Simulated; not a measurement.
**How the conductance of Zr/GaN/NbN changes with thickness**

Wanted: T(E), the conductance and its decay constant for Zr/GaN/NbN. The lower electrode is Zr hcp(0001), the upper one NbN rock salt(111); the barrier is GaN wurtzite(0001) (whole bilayers). In the first transport cell, after relaxation, the nearest pair of electrode and barrier is Zr–N at 2.13 Å, along the normal, at the lower face and Nb–Ga at 2.89 Å, at a slant, at the upper one. All share a net of side 3.23 Å, which strains the lower electrode by +0.0 %, the upper one by +3.4 % and the barrier by +0.3 %, against typed lattice constants near PBE's. The first steps treat the bulk electrodes alone.

Main program and level: unnamed code; PBE DFT, plane waves, PAW files, in the first sound run; inputs show where later runs differ.

Most raw output is cut from this account.

### Step 1. Set-up

The structure is hexagonal, space group P6_3/mmc (No. 194). Conventional cell: a = 3.230 Å, b = 3.230 Å, c = 5.170 Å, α = 90.00°, β = 90.00°, γ = 120.00°. Nearest to Zr lie 12 Zr at 3.19 to 3.23 Å.

### Step 2. Layer spacing of the electrode, 2 atoms, electrode Zr hcp(0001)

The electrode is held to the junction's net and relaxed along the normal; its spacing is used for the ideal lead layers.

File input.yaml:

```yaml
crystal:
  lattice:
    - [3.23, 0.0, 0.0]
    - [-1.615, 2.7972620542, 0.0]
    - [0.0, 0.0, 5.17]
  atoms:
    - { symbol: Zr, position: [0.0, 0.0, 0.0] }
    - { symbol: Zr, position: [0.3333333333, 0.6666666667, 0.5] }
kpoints:
  mp_grid: { grid: [12, 12, 6] }
scf:
  occupations: { method: fermi_dirac, width: 0.1 }
  max_iter: 150
hamiltonian:
  xc: pbe
relax:
  f_tol: 0.01
  max_steps: 40
  cell: { fix: [a, b, angles] }
```

Run with:

```bash
$ dft run input.yaml --threads 4 --pin off --max-ram 10240MiB --backend cpu --events-out ev --progress --plain --runs-dir out
```

Elapsed: 2.4 s, on 4 threads of Arm Neoverse V2, shared host; peak memory 0.38 GiB.

The steps of the relaxation:

| step | energy less that of the first step (eV) | largest force component (eV/Å) | pressure (GPa) | volume (Å³) |
| --- | --- | --- | --- | --- |
| 1 | 0.0000 | 0.0000 | 0.22 | 46.71 |
| 2 | 0.0000 | 0.0000 | -0.03 | 46.83 |
| 3 | -0.0001 | 0.0000 | 0.06 | 46.79 |
| 4* | -0.0001 | 0.0000 | 0.06 | 46.79 |

Relaxation steps marked * repeat the geometry before them on a plane-wave basis chosen anew for their cell, so energy and pressure can jump there.

Forces are held to the 24 operations that the run works with; a distortion that breaks them can't arise in this run.

| conventional cell, symmetrised | before | after | change |
| --- | --- | --- | --- |
| a (Å) | 3.230 | 3.230 | -0.0 % |
| b (Å) | 3.230 | 3.230 | -0.0 % |
| c (Å) | 5.170 | 5.178 | +0.2 % |
| volume (Å³/atom) | 23.36 | 23.39 | +0.2 % |

Final coordinates:

```cif
data_structure
_symmetry_space_group_name_H-M 'P 1'
_symmetry_Int_Tables_number 1
_cell_length_a 3.2300
_cell_length_b 3.2300
_cell_length_c 5.1784
_cell_angle_alpha 90.000
_cell_angle_beta 90.000
_cell_angle_gamma 120.000
_cell_volume 46.79
loop_
_atom_site_label
_atom_site_type_symbol
_atom_site_fract_x
_atom_site_fract_y
_atom_site_fract_z
_atom_site_occupancy
Zr1 Zr 0.00000 0.00000 0.00000 1
Zr2 Zr 0.33333 0.66667 0.50000 1
```

Numbers from this step:

```yaml
free_energy: -8367.7048 eV
fermi_energy: 13.90 eV
pressure: 0.05682 GPa
```

### Step 3. Layer spacing of the electrode, 6 atoms, electrode NbN rock salt(111)

System of this step: NbN. Symmetry: R-3m, No. 166, trigonal system. The conventional cell has a = 3.230 Å, b = 3.230 Å, c = 7.476 Å, α = 90.00°, β = 90.00°, γ = 120.00°. Nearest to Nb lie 6 N at 2.24 Å. Nearest to N lie 6 Nb at 2.24 Å. Farther neighbours and most contacts between anions are not listed.

input.yaml, the sections that differ from step 2:

```yaml
crystal:
  lattice:
    - [3.23, 0.0, 0.0]
    - [-1.615, 2.7972620542, 0.0]
    - [0.0, 0.0, 7.4763334596]
  atoms:
    - { symbol: Nb, position: [0.0, 0.0, 0.0] }
    - { symbol: "N", position: [0.3333333333, 0.6666666667, 0.1666666667] }
    - { symbol: Nb, position: [0.6666666667, 0.3333333333, 0.3333333333] }
    - { symbol: "N", position: [0.0, 0.0, 0.5] }
    - { symbol: Nb, position: [0.3333333333, 0.6666666667, 0.6666666667] }
    - { symbol: "N", position: [0.6666666667, 0.3333333333, 0.8333333333] }
kpoints:
  mp_grid: { grid: [12, 12, 4] }
# scf, hamiltonian, relax: as in step 2
```

It took 12 s on 4 threads; peak memory 0.47 GiB; 44 s of CPU time.

Relaxation path:

| step | energy less that of the first step (eV) | largest force component (eV/Å) | pressure (GPa) | volume (Å³) |
| --- | --- | --- | --- | --- |
| 1 | 0.0000 | 0.0000 | -11.33 | 67.55 |
| 2 | -0.0116 | 0.0000 | -5.67 | 66.16 |
| 3 | -0.0155 | 0.0000 | -7.96 | 66.71 |
| 4 | -0.0155 | 0.0000 | -7.92 | 66.70 |
| 5* | -0.0136 | 0.0000 | -7.96 | 66.70 |
| 6 | -0.0136 | 0.0000 | -7.90 | 66.68 |
| 7* | -0.0136 | 0.0000 | -7.90 | 66.68 |

Relaxation steps marked * repeat the geometry before them on a plane-wave basis chosen anew for their cell, so energy and pressure can jump there.

The run keeps the 36 symmetry operations that it works with, so distortions that break them were not tested.

| conventional cell, symmetrised | before | after | change |
| --- | --- | --- | --- |
| a (Å) | 3.230 | 3.230 | -0.0 % |
| b (Å) | 3.230 | 3.230 | -0.0 % |
| c (Å) | 7.476 | 7.380 | -1.3 % |
| volume (Å³/atom) | 11.26 | 11.11 | -1.3 % |

Final coordinates:

```cif
data_structure
_symmetry_space_group_name_H-M 'P 1'
_symmetry_Int_Tables_number 1
_cell_length_a 3.2300
_cell_length_b 3.2300
_cell_length_c 7.3802
_cell_angle_alpha 90.000
_cell_angle_beta 90.000
_cell_angle_gamma 120.000
_cell_volume 66.68
loop_
_atom_site_label
_atom_site_type_symbol
_atom_site_fract_x
_atom_site_fract_y
_atom_site_fract_z
_atom_site_occupancy
Nb1 Nb 0.00000 0.00000 0.00000 1
N2 N 0.33333 0.66667 0.16667 1
Nb3 Nb 0.66667 0.33333 0.33333 1
N4 N 0.00000 0.00000 0.50000 1
Nb5 Nb 0.33333 0.66667 0.66667 1
N6 N 0.66667 0.33333 0.83333 1
```

This step gave:

```
free energy  : -14814.5215 eV
Fermi energy : 19.50 eV
pressure     : -7.902 GPa
```

The cell shrank by 1.3 % in volume.

### Step 4. Relaxing the interfaces

System of this step: Zr/GaN/NbN. The cell holds 16 atoms: 4 Zr, 6 N, 4 Ga and 2 Nb. Its edges and angles: a = 3.230 Å, b = 3.230 Å, c = 40.723 Å, α = 90.0°, β = 90.0°, γ = 120.0°. Vacuum lies along c.

The starting distances are typed guesses, too rough for a quantity that is exponential in distance. A short slab in vacuum serves: only the barrier and the layers next to it are taken over, and later cells can add or drop layers in the barrier's middle. The dipole correction removes the field that unlike faces would set up across the vacuum.

File input.yaml:

```yaml
crystal:
  lattice:
    - [3.23, 0.0, 0.0]
    - [-1.615, 2.7972620542, 0.0]
    - [0.0, 0.0, 40.7231338851]
  atoms:
    - { symbol: Zr, position: [0.0, 0.0, 0.1964485352] }
    - { symbol: Zr, position: [0.33333333, 0.66666667, 0.2599259681] }
    - { symbol: Zr, position: [0.0, 0.0, 0.3234034011] }
    - { symbol: Zr, position: [0.33333333, 0.66666667, 0.386880834] }
    - { symbol: "N", position: [0.33333333, 0.66666667, 0.4485165619] }
    - { symbol: Ga, position: [0.66666667, 0.33333333, 0.4643090319] }
    - { symbol: "N", position: [0.66666667, 0.33333333, 0.5127135944] }
    - { symbol: Ga, position: [0.33333333, 0.66666667, 0.5285060643] }
    - { symbol: "N", position: [0.33333333, 0.66666667, 0.5769106268] }
    - { symbol: Ga, position: [0.66666667, 0.33333333, 0.5927030968] }
    - { symbol: "N", position: [0.66666667, 0.33333333, 0.6411076593] }
    - { symbol: Ga, position: [0.33333333, 0.66666667, 0.6569001293] }
    - { symbol: Nb, position: [0.66666667, 0.33333333, 0.7117567925] }
    - { symbol: "N", position: [0.0, 0.0, 0.7423550166] }
    - { symbol: Nb, position: [0.33333333, 0.66666667, 0.7729532407] }
    - { symbol: "N", position: [0.66666667, 0.33333333, 0.8035514648] }
kpoints:
  mp_grid: { grid: [8, 8, 1] }
scf:
  occupations: { method: fermi_dirac, width: 0.1 }
  max_iter: 150
hamiltonian:
  xc: pbe
efield:
  axis: 3
  dipole_correction: true
relax:
  f_tol: 0.04
  max_steps: 60
output:
  forces: true
```

The job ended after 44 s (4 threads; peak memory 1.1 GiB).

Step by step:

| step | energy less that of the first step (eV) | largest force component (eV/Å) |
| --- | --- | --- |
| 1 | 0.0000 | 4.3752 |
| 2 | -1.2898 | 1.3430 |
| 3 | -1.4736 | 1.1112 |
| 4 | -1.5192 | 0.1210 |
| 5 | -1.5217 | 0.0688 |
| 6 | -1.5224 | 0.0255 |

The run keeps the 6 symmetry operations that it works with, so distortions that break them were not tested.

The atoms that moved most (Å):

| atom | dx | dy | dz | length |
| --- | --- | --- | --- | --- |
| N16 | 0.000 | 0.000 | -0.386 | 0.386 |
| Zr4 | 0.000 | 0.000 | 0.323 | 0.323 |
| Zr1 | 0.000 | 0.000 | 0.288 | 0.288 |
| Zr3 | 0.000 | 0.000 | 0.177 | 0.177 |
| Zr2 | 0.000 | 0.000 | 0.151 | 0.151 |
| N14 | 0.000 | 0.000 | -0.086 | 0.086 |
| Ga6 | 0.000 | 0.000 | -0.074 | 0.074 |
| Ga8 | 0.000 | 0.000 | -0.068 | 0.068 |

Final coordinates:

```cif
data_structure
_symmetry_space_group_name_H-M 'P 1'
_symmetry_Int_Tables_number 1
_cell_length_a 3.2300
_cell_length_b 3.2300
_cell_length_c 40.7231
_cell_angle_alpha 90.000
_cell_angle_beta 90.000
_cell_angle_gamma 120.000
_cell_volume 367.94
loop_
_atom_site_label
_atom_site_type_symbol
_atom_site_fract_x
_atom_site_fract_y
_atom_site_fract_z
_atom_site_occupancy
Zr1 Zr 0.00000 0.00000 0.20352 1
Zr2 Zr 0.33333 0.66667 0.26364 1
Zr3 Zr 0.00000 0.00000 0.32775 1
Zr4 Zr 0.33333 0.66667 0.39481 1
N5 N 0.33333 0.66667 0.44711 1
Ga6 Ga 0.66667 0.33333 0.46248 1
N7 N 0.66667 0.33333 0.51108 1
Ga8 Ga 0.33333 0.66667 0.52683 1
N9 N 0.33333 0.66667 0.57536 1
Ga10 Ga 0.66667 0.33333 0.59115 1
N11 N 0.66667 0.33333 0.63963 1
Ga12 Ga 0.33333 0.66667 0.65686 1
Nb13 Nb 0.66667 0.33333 0.71108 1
N14 N 0.00000 0.00000 0.74024 1
Nb15 Nb 0.33333 0.66667 0.77332 1
N16 N 0.66667 0.33333 0.79407 1
```

Numbers from this step:

```yaml
free_energy: -43280.9628 eV
fermi_energy: 6.867 eV
```

The largest force component on a free atom ends at 0.026 eV/Å. At one or more of this run's solves the program warned of density in the dipole ramp over its bound, where dipole, forces and levels can be off.

(Part 1 of 3 ends here.)

[Logs are printed without paths, hosts, clocks, repeated set-up lines and the standing remarks that a program may print on its own settings, such as how far it seeks lower states.]

[Hosts, paths, dates, database ids (printed as entryN), source tags and the programs' standing remarks are cut or masked in the printed files.]
